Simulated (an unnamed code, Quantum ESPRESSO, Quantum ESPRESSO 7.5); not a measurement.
**Charging Ti2NF2 MXene, 1 layer**

Wanted: the capacitance of Ti2NF2 MXene, 1 layer by the effective screening medium.

Main program and level: Quantum ESPRESSO 7.5; plane-wave DFT, LDA, GBRV ultrasoft pseudopotentials (geometry by the unnamed code with PAW datasets; geometry under PBE).

## (1) Starting point

The cell holds 5 atoms: 2 F, 2 Ti and 1 N. Its edges and angles: a = 3.029 Å, b = 3.029 Å, c = 20.372 Å, α = 90.0°, β = 90.0°, γ = 120.0°. It derives from Ti2NF2. Vacuum lies along c.

Coordinates:

```
CELL_PARAMETERS angstrom
3.02874 0.00000 0.00000
-1.51437 2.62297 0.00000
0.00000 0.00000 20.37239
ATOMIC_POSITIONS crystal
F 0.33333 0.66667 0.39269
Ti 0.66667 0.33333 0.44134
N 0.00000 0.00000 0.50000
Ti 0.33333 0.66667 0.55866
F 0.66667 0.33333 0.60731
```

This run has no spin polarisation, although Ti can carry a moment. A spin-polarised state was not tried and may lie lower.

## (2) Relaxation with the unnamed code

A relaxation in the unnamed code fixes the structure of this slab for the runs on it.

input.yaml reads:

```yaml
crystal:
  lattice:
    - [3.02874, 0.0, 0.0]
    - [-1.51437, 2.6229657815, 0.0]
    - [0.0, 0.0, 20.3723862711]
  atoms:
    - { symbol: F, position: [0.3333333333, 0.6666666667, 0.3926884113] }
    - { symbol: Ti, position: [0.6666666667, 0.3333333333, 0.4413392179] }
    - { symbol: "N", position: [0.0, 0.0, 0.5] }
    - { symbol: Ti, position: [0.3333333333, 0.6666666667, 0.5586607821] }
    - { symbol: F, position: [0.6666666667, 0.3333333333, 0.6073115887] }
kpoints:
  mp_grid: { grid: [12, 12, 1] }
hamiltonian:
  xc: pbe
scf:
  occupations: { method: fermi_dirac, width: 0.05 }
  convergence: { dr2_threshold: 1.0e-08 }
efield:
  axis: 3
  dipole_correction: true
  ramp_position: 0.97
  ramp_width: 0.04
relax:
  f_tol: 0.01
  cell: { fix: [c, alpha, beta] }
output:
  write_potential: true
  write_density: true
  volumetric_format: npy
```

The run is started by

```
> dft run input.yaml --threads 4 --pin off --max-ram 8192MiB --backend cpu --events-out ev --progress --plain --runs-dir out
```

Numbers of over 12 decimals in the logs are rounded to 6 here.

The program printed:

```text
Warning: relax.cell: scf.convergence.dr2_threshold = 1e-8 eV is looser than the 5e-10 eV advised for a relaxation that steers and ends on the stress (1e-10 eV for each atom of the cell: 5). What an SCF threshold leaves in a stress goes as its square root, and in the free energy as the threshold itself, and one threshold admits the most on a small cell: [figures from the program's tests cut] Set scf.convergence.dr2_threshold to 5e-10 eV or tighter. The threshold is an SCF's pass mark: one that does not reach it within its budget of iterations ends unconverged, or closes short of it on a stop that the run arms, and scf.convergence.dr2_threshold's page says what that costs each kind of run
Engine: dft, aarch64-unknown-linux-gnu
Pseudopotentials: kind: paw
Pseudopotential: F, paw, valence charge 7, recommended cutoff 420 eV (normal), F.paw
Pseudopotential: Ti, paw, valence charge 12, recommended cutoff 420 eV (normal), Ti.paw
Pseudopotential: N, paw, valence charge 5, recommended cutoff 420 eV (normal), N.paw
Functional definition: PBE
  parameter kappa = 0.804
  parameter beta = 0.066725
  exchange = pbe_x(kappa = kappa, mu = beta*pi^2/3)
  correlation = pbe_c(beta = beta)
Crystal: 5 atoms, lattice volume = 161.844 Å³
Basis set: ecut = 420 eV, 3129 PW (Γ), exchange–correlation on 48×48×288 points (8 copies of the dense FFT grid, shifted against one another)
Bands: 27, of which v1, the nominal top of the filled ones, is band 22 counted from 1 (21 counted from 0)
Symmetry: 6 space group operations
k-points: 19 of 144 (time reversal used)
Non-local potential: F, projectors of the file, l = 0: 2, l = 1: 2, l = 2: 1
Non-local potential: Ti, projectors of the file, l = 0: 3, l = 1: 2, l = 2: 3, l = 3: 1
Non-local potential: N, projectors of the file, l = 0: 2, l = 1: 2, l = 2: 1
PAW form: soft (Blöchl's): semilocal exchange-correlation on the pseudo side does not see the compensation charge
PAW one-centre angular grid: F, 110 points (default); XC on 64 Gauss nodes
PAW one-centre angular grid: Ti, 590 points (default); XC on 64 Gauss nodes
PAW one-centre angular grid: N, 110 points (default); XC on 64 Gauss nodes
Initial density: superposition of atomic densities (neutral atoms: chi_scale 0, normalization atom), corrected by the library's trained network
Initial wavefunctions: pseudopotential atomic-orbital guess
Functional: x = pbe(κ = 0.804, μ = 0.219515), c = pbe(β = 0.066725)
SCF iter   1: F=—  HF=-7005.842467 eV  |F-HF|=—  |Δ(HF+E_count)|=         —  Δρ=3.20e-3  dr2=1.69e-2  ethr=1.77e-3  p=-0.001 e·Å  D=-6.66e-4 V/Å  ΔV_dip=0.01 eV  dr2_dipole=1.39e-5  V_vac-E_F(+/−)=2.58/2.56 eV  ⟨swp⟩=6.6  Hψ=2440  notcnv=0
efield: sawtooth ramp at fractional position 0.9700 (set: `efield.ramp_position`, or a place that a band, a saddle search or an elastic batch's reference lends), width 0.0400; the density the first Hamiltonian is built on has a dipole p = -0.001 e·Å; the dipole correction subtracts the counter field D = -6.66e-4 V/Å, which shifts the + side's vacuum level by +0.01 eV against the − side's; the planar-averaged density in the ramp window peaks in size at 6.9e-5 e/Å³
preconditioner: auto → LDOS  [metal: Δε(μ)=0.064 eV  Ē_g=8.867 eV  σ=0.050 eV  W_gap=0.31  n_scr=14 (ndim 8)  ℏωp=14.0 eV  f_vac=0.669  D(μ)=1.82/eV (n_scr^D=8)  β→1.0]
SCF iter   2: F=—  HF=-7005.847851 eV  |F-HF|=—  |Δ(HF+E_count)|=   5.38e-3  Δρ=3.04e-3  dr2=9.73e-3  ethr=3.93e-5  p=0.000 e·Å  D=2.29e-4 V/Å  ΔV_dip=-0.00 eV  dr2_dipole=1.90e-5  V_vac-E_F(+/−)=1.94/1.95 eV  ⟨swp⟩=3.3  Hψ=1274  notcnv=0
SCF iter   3: F=—  HF=-7005.844847 eV  |F-HF|=—  |Δ(HF+E_count)|=   3.00e-3  Δρ=6.88e-4  dr2=4.71e-4  ethr=2.26e-5  p=-0.000 e·Å  D=-7.97e-5 V/Å  ΔV_dip=0.00 eV  dr2_dipole=7.49e-7  V_vac-E_F(+/−)=2.11/2.11 eV  ⟨swp⟩=2.2  Hψ=877  notcnv=0
SCF iter   4: F=—  HF=-7005.844796 eV  |F-HF|=—  |Δ(HF+E_count)|=   5.05e-5  Δρ=8.09e-5  dr2=7.21e-6  ethr=1.09e-6  p=-0.000 e·Å  D=-4.44e-6 V/Å  ΔV_dip=0.00 eV  dr2_dipole=3.40e-9  V_vac-E_F(+/−)=2.07/2.07 eV  ⟨swp⟩=2.0  Hψ=789  notcnv=0
SCF iter   5: F=—  HF=-7005.844953 eV  |F-HF|=—  |Δ(HF+E_count)|=   1.57e-4  Δρ=2.20e-5  dr2=5.48e-7  ethr=1.68e-8  p=-0.000 e·Å  D=-5.67e-6 V/Å  ΔV_dip=0.00 eV  dr2_dipole=1.90e-9  V_vac-E_F(+/−)=2.07/2.07 eV  ⟨swp⟩=2.8  Hψ=1065  notcnv=0
SCF iter   6: F=—  HF=-7005.844954 eV  |F-HF|=—  |Δ(HF+E_count)|=   9.13e-7  Δρ=4.00e-6  dr2=1.75e-8  ethr=1.27e-9  p=0.000 e·Å  D=9.82e-7 V/Å  ΔV_dip=-0.00 eV  dr2_dipole=1.99e-10  V_vac-E_F(+/−)=2.07/2.07 eV  ⟨swp⟩=2.0  Hψ=785  notcnv=0
SCF iter   7: F=-7005.844954 eV  HF=-7005.844954 eV  |F-HF|=4.18e-9  |Δ(HF+E_count)|=   1.05e-7  Δρ=1.39e-6  dr2=3.14e-9  ethr=2.33e-11  p=-0.000 e·Å  D=-2.07e-6 V/Å  ΔV_dip=0.00 eV  dr2_dipole=8.59e-11  V_vac-E_F(+/−)=2.07/2.07 eV  ⟨swp⟩=10.2  Hψ=3617  notcnv=0
SCF 1 converged in 7 iterations: F = -7005.844954 eV  dr2 = 3.14e-9
  greatest PAW one-centre occupation: 0.999 electrons in one spin orbital (limit 2), on the Ti atom at site 1 (counted from 0), in its partial waves of l = 0
relax step   1: F+E_penalty+E_count = -7005.84495392 eV  Δ(F+E_penalty+E_count) = +0.000e0 eV  max|allowed force component| = 5.100e0 eV/Å  Δτ_max = 0.0000 Å  P = +3.755 GPa  Ω = 161.844 Å³  fix = [c, alpha, beta]  reactions: c +2.189 GPa  (7 SCF iters, accepted)
Crystal: 5 atoms, lattice volume = 163.483 Å³
Basis set: ecut = 420 eV, 3177 PW (Γ), exchange–correlation on 48×48×288 points (8 copies of the dense FFT grid, shifted against one another)
Initial density: handed on by an earlier stage of this run
Initial wavefunctions: those handed on with the density
iter 1 solved again at ethr=4.75e-4 eV; its pass at ethr=3.10e-3 eV (dr2=2.04e-1 eV) is discarded
SCF iter   1: F=—  HF=-7006.867080 eV  |F-HF|=—  |Δ(HF+E_count)|=         —  Δρ=9.90e-3  dr2=2.06e-1  ethr=4.75e-4  p=0.000 e·Å  D=2.03e-6 V/Å  ΔV_dip=-0.00 eV  dr2_dipole=6.26e-11  V_vac-E_F(+/−)=2.44/2.44 eV  ⟨swp⟩=1.9  Hψ=3466  notcnv=0
efield: sawtooth ramp at fractional position 0.9700 (set: `efield.ramp_position`, or a place that a band, a saddle search or an elastic batch's reference lends), width 0.0400; the density the first Hamiltonian is built on has a dipole p = 0.000 e·Å; the dipole correction subtracts the counter field D = 2.03e-6 V/Å, which shifts the + side's vacuum level by -0.00 eV against the − side's; the planar-averaged density in the ramp window peaks in size at 3.0e-6 e/Å³
[...]
SCF iter   7: F=—  HF=-7006.916341 eV  |F-HF|=—  |Δ(HF+E_count)|=   8.83e-7  Δρ=6.38e-6  dr2=6.38e-8  ethr=8.20e-10  p=0.000 e·Å  D=2.26e-6 V/Å  ΔV_dip=-0.00 eV  dr2_dipole=7.56e-12  V_vac-E_F(+/−)=4.43/4.43 eV  ⟨swp⟩=3.2  Hψ=907  notcnv=0
SCF iter   8: F=-7006.916341 eV  HF=-7006.916341 eV  |F-HF|=2.56e-8  |Δ(HF+E_count)|=   1.21e-7  Δρ=1.42e-6  dr2=2.69e-9  ethr=2.33e-11  p=0.000 e·Å  D=2.03e-6 V/Å  ΔV_dip=-0.00 eV  dr2_dipole=1.11e-12  V_vac-E_F(+/−)=4.43/4.43 eV  ⟨swp⟩=8.7  Hψ=3890  notcnv=0
SCF 3 converged in 8 iterations: F = -7006.916341 eV  dr2 = 2.69e-9
relax step   3: F+E_penalty+E_count = -7006.91634143 eV  Δ(F+E_penalty+E_count) = -1.120e-1 eV  max|allowed force component| = 7.121e-3 eV/Å  Δτ_max = 0.1055 Å  P = +0.537 GPa  Ω = 162.003 Å³  energy of the carried Pulay correction = -1.959e-4 eV  fix = [c, alpha, beta]  reactions: c +0.004 GPa  (8 SCF iters, accepted)
[...]
relax step   4: F+E_penalty+E_count = -7006.92018953 eV  Δ(F+E_penalty+E_count) = -3.848e-3 eV  max|allowed force component| = 9.885e-2 eV/Å  Δτ_max = 0.0140 Å  P = +0.039 GPa  Ω = 164.079 Å³  energy of the carried Pulay correction = -2.736e-3 eV  fix = [c, alpha, beta]  reactions: c -0.164 GPa  (6 SCF iters, accepted)
[...]
relax step   5: F+E_penalty+E_count = -7006.92006219 eV  Δ(F+E_penalty+E_count) = +1.273e-4 eV  max|allowed force component| = 8.455e-3 eV/Å  Δτ_max = 0.0109 Å  P = -0.029 GPa  Ω = 165.061 Å³  energy of the carried Pulay correction = -3.927e-3 eV  fix = [c, alpha, beta]  reactions: c -0.020 GPa  (6 SCF iters, accepted)
Initial wavefunctions: pseudopotential atomic-orbital guess (no wavefunctions were taken with the density)
iter 1 solved again at ethr=3.09e-7 eV; its pass at ethr=3.10e-3 eV (dr2=1.33e-4 eV) is discarded
SCF iter   1: F=—  HF=-7006.923574 eV  |F-HF|=—  |Δ(HF+E_count)|=         —  Δρ=1.58e-4  dr2=4.25e-6  ethr=3.09e-7  p=0.000 e·Å  D=2.61e-6 V/Å  ΔV_dip=-0.00 eV  dr2_dipole=2.16e-13  V_vac-E_F(+/−)=4.43/4.43 eV  ⟨swp⟩=4.4  Hψ=4240  notcnv=0
efield: sawtooth ramp at fractional position 0.9700 (set: `efield.ramp_position`, or a place that a band, a saddle search or an elastic batch's reference lends), width 0.0400; the density the first Hamiltonian is built on has a dipole p = 0.000 e·Å; the dipole correction subtracts the counter field D = 2.61e-6 V/Å, which shifts the + side's vacuum level by -0.00 eV against the − side's; the planar-averaged density in the ramp window peaks in size at 3.7e-6 e/Å³
preconditioner: auto → LDOS  [metal: Δε(μ)=0.081 eV  Ē_g=10.980 eV  σ=0.050 eV  W_gap=0.37  n_scr=14 (ndim 8)  ℏωp=15.0 eV  f_vac=0.665  D(μ)=2.17/eV (n_scr^D=10)  β→1.0]
SCF iter   2: F=—  HF=-7006.924777 eV  |F-HF|=—  |Δ(HF+E_count)|=   1.20e-3  Δρ=6.67e-5  dr2=3.95e-6  ethr=9.88e-9  p=0.000 e·Å  D=3.50e-6 V/Å  ΔV_dip=-0.00 eV  dr2_dipole=2.05e-10  V_vac-E_F(+/−)=4.43/4.43 eV  ⟨swp⟩=3.2  Hψ=1027  notcnv=0
SCF iter   3: F=—  HF=-7006.924761 eV  |F-HF|=—  |Δ(HF+E_count)|=   1.57e-5  Δρ=1.50e-5  dr2=1.70e-7  ethr=9.19e-9  p=0.000 e·Å  D=2.93e-6 V/Å  ΔV_dip=-0.00 eV  dr2_dipole=1.94e-11  V_vac-E_F(+/−)=4.43/4.43 eV  ⟨swp⟩=2.0  Hψ=755  notcnv=0
SCF iter   4: F=-7006.924776 eV  HF=-7006.924775 eV  |F-HF|=1.07e-6  |Δ(HF+E_count)|=   1.36e-5  Δρ=1.82e-6  dr2=1.96e-9  ethr=2.33e-11  p=0.000 e·Å  D=2.61e-6 V/Å  ΔV_dip=-0.00 eV  dr2_dipole=1.79e-12  V_vac-E_F(+/−)=4.43/4.43 eV  ⟨swp⟩=10.7  Hψ=4584  notcnv=0
SCF 6 converged in 4 iterations: F = -7006.924776 eV  dr2 = 1.96e-9
relax step   6: F+E_penalty+E_count = -7006.92477590 eV  Δ(F+E_penalty+E_count) = -4.714e-3 eV  max|allowed force component| = 9.079e-3 eV/Å  Δτ_max = 0.0000 Å  P = +0.038 GPa  Ω = 165.061 Å³  fix = [c, alpha, beta]  reactions: c +0.030 GPa  stress off target by 4.20e-2 GPa on what of the cell is left free  SCF on the basis re-selected at this cell (its energy is not comparable with the rows above)  (4 SCF iters)
basis re-selected at this cell: Δ(F+E_penalty+E_count) = -4.714e-3 eV, ΔP = +0.067 GPa vs the last step (what re-selecting the basis moved, of the pressure what is left beyond the Pulay correction that the steps carried, after the strain that the cell walked since its last selection, with what the two solves' SCF thresholds leave and, on support functions, any second-order correction that the steps lacked; it is no m [...]
WARN: The output density's exchange-correlation potential varies sharply where the density is thin. Do not read a vacuum level from v_tot or v_xc, or from such a field of the output density. On a cell that repeats whose density bears no net charge and no dipole along the vacuum's axis use v_es (v_loc + v_h of the components); under efield.dipole_correction with no amplitude use v_es + v_field, which holds any externa [...]
SCF converged after 4 iterations
Free energy (F): -7006.924776 eV
Harris-Foulkes:  -7006.924775 eV  (|F-HF|=1.07e-6)
Internal energy: -7006.907534 eV  (E = F + TS)
E sigma→0 (E₀):  -7006.916155 eV
Entropy (-TS):   -0.017242 eV (-3.448 meV/atom)
Fermi energy:    1.184057 eV
Dipole field:    D = 0.000001 V/Å  (p = 0.000001 e·Å, saw-weighted, corrected)
Work function:   Φ+ = 4.4338 eV   Φ− = 4.4339 eV
Levels:          The Fermi level and band energies are counted from a zero that moves with the ramp; work functions are not
--- Per-component energies (eV) ---
  E_band       = -848.589651
  E_kinetic    = 1094.483835
  E_local      = -39910.928852  (includes V_loc(G=0)·N_el)
  E_nonlocal   = 207.629767
  E_hartree    = 19390.778045
  E_xc         = -417.368034
  E_vxc        = -528.652981  (∫ρ·V_xc dr)
  E_paw        = -2623.439537  (= ΣΔE_a)
  E_vpaw       = -492.679882  (= ΣTr[D̂ρ^β])
  E_aug_tail   = 0.004447  (compensation charges beyond the density's cutoff)
  E_efield     = 0.000000  (sawtooth field / dipole correction)
  E_vefield    = -0.000006  (∫n·V_field dr)
  E_ewald      = 15251.932795
  E_smearing   = -0.017242  (= −TS)
  E_closure    = 0.000000  (closes the sum)
  Σ components = -7006.924776   (vs F -7006.924776, Δ=0.00e0)
--- Forces (eV/Å), atoms counted from 1 ---
  atom   1  F      0.00000000    -0.00000000    -0.00907747
  atom   2  Ti     0.00000000     0.00000000     0.00516298
  atom   3  N      0.00000000    -0.00000000     0.00000144
  atom   4  Ti     0.00000000    -0.00000000    -0.00516348
  atom   5  F     -0.00000000     0.00000000     0.00907913
  max |Σ_I F_I| component: 2.61e-6 eV/Å
--- Stress (GPa, compression-positive) ---
        0.042030       0.000000       0.000000
        0.000000       0.042030       0.000000
        0.000000       0.000000       0.029518
  P = ⅓ Tr σ = 0.0379 GPa (0.379 kbar)
--- Band table (eV; the first three rows and the last of 19) ---
  k-point 0: bands = [... 18 lower, -3.7022, -3.7022, 0.5091, 0.5091, 1.2797, 2.5014, 2.5014, 2.5059, ... 1 higher]
  k-point 1: bands = [... 18 lower, -3.8962, -3.7610, 0.3863, 0.6246, 1.2798, 2.3688, 2.5040, 2.5548, ... 1 higher]
  k-point 2: bands = [... 18 lower, -3.9433, -3.8935, 0.0526, 0.9395, 1.3432, 2.2987, 2.5270, 2.5710, ... 1 higher]
  k-point 18: bands = [... 18 lower, -4.8821, -4.1657, 1.0861, 1.2083, 1.2083, 2.8692, 2.8692, 2.9560, ... 1 higher]
--- Relaxed structure (5 steps of the walk, 5 accepted, 1 SCFs on fresh bases) ---
  F+E_penalty+E_count = -7006.92477590 eV   max|allowed force component| = 9.079e-3 eV/Å   (the final SCF, on the basis selected at the relaxed cell)
  cell:  # Å, volume = 165.0615 Å³
    - [3.058698, 1.1086613347906599e-18, 0]
    - [-1.529349, 2.648910, 0]
    - [0, 0, 20.3723862711]
  atoms:
    - { symbol: F, position: [0.333333, 0.666667, 0.386349] }
    - { symbol: Ti, position: [0.666667, 0.333333, 0.447572] }
    - { symbol: N, position: [0, 0, 0.500000] }
    - { symbol: Ti, position: [0.333333, 0.666667, 0.552428] }
    - { symbol: F, position: [0.666667, 0.333333, 0.613651] }
```

Wall time 10 s (4 threads of Arm Neoverse V2, shared host); peak memory 0.48 GiB.

Step by step:

| step | energy less that of the first step (eV) | largest force component (eV/Å) | pressure (GPa) | volume (Å³) |
| --- | --- | --- | --- | --- |
| 1 | 0.0000 | 5.0996 | 3.75 | 161.84 |
| 2 | -0.9594 | 1.1907 | 2.06 | 163.48 |
| 3 | -1.0714 | 0.0071 | 0.54 | 162.00 |
| 4 | -1.0752 | 0.0988 | 0.04 | 164.08 |
| 5 | -1.0751 | 0.0085 | -0.03 | 165.06 |
| 6* | -1.0798 | 0.0091 | 0.04 | 165.06 |

Relaxation steps marked * repeat the geometry before them on a plane-wave basis chosen anew for their cell, so energy and pressure can jump there.

| cell as run | before | after | change |
| --- | --- | --- | --- |
| a (Å) | 3.029 | 3.059 | +1.0 % |
| b (Å) | 3.029 | 3.059 | +1.0 % |

The atoms that moved most (Å, along periodic axes as changes of fractional coordinates times the final cell, across vacuum about the mean position):

| atom | dx | dy | dz | length |
| --- | --- | --- | --- | --- |
| F5 | 0.000 | 0.000 | 0.129 | 0.129 |
| F1 | 0.000 | 0.000 | -0.129 | 0.129 |
| Ti4 | 0.000 | 0.000 | -0.127 | 0.127 |
| Ti2 | 0.000 | 0.000 | 0.127 | 0.127 |

The relaxed structure:

```xyz
5
Lattice="3.0587 0.0000 0.0000 -1.5293 2.6489 0.0000 0.0000 0.0000 20.3724" Properties=species:S:1:pos:R:3
F     0.0000    1.7659    7.8709
Ti    1.5293    0.8830    9.1181
N     0.0000    0.0000   10.1862
Ti    0.0000    1.7659   11.2543
F     1.5293    0.8830   12.5015
```

Numbers from this step:

| Item | Value |
| --- | --- |
| free energy | -7006.9248 eV |
| energy at zero smearing | -7006.9162 eV |
| smearing term TS | 0.01724 eV |
| Fermi energy | 1.184 eV |
| symmetry operations | 6 |
| work function of the upper face | 4.434 eV |
| work function of the lower face | 4.434 eV |
| dipole along the normal | 5.74e-7 e·Å |

(Continued in part 2 of 5.)

[Logs are printed without paths, hosts, clocks, repeated set-up lines and the standing remarks that a program may print on its own settings, such as how far it seeks lower states.]

[Hosts, paths, dates, database ids (printed as entryN), source tags and the programs' standing remarks are cut or masked in the printed files.]

[Maps of the electrostatic potential energy from the unnamed code leave out the sawtooth potential of an applied field or a dipole correction, so their vacuum need not be flat; planar profiles and work functions include it.]
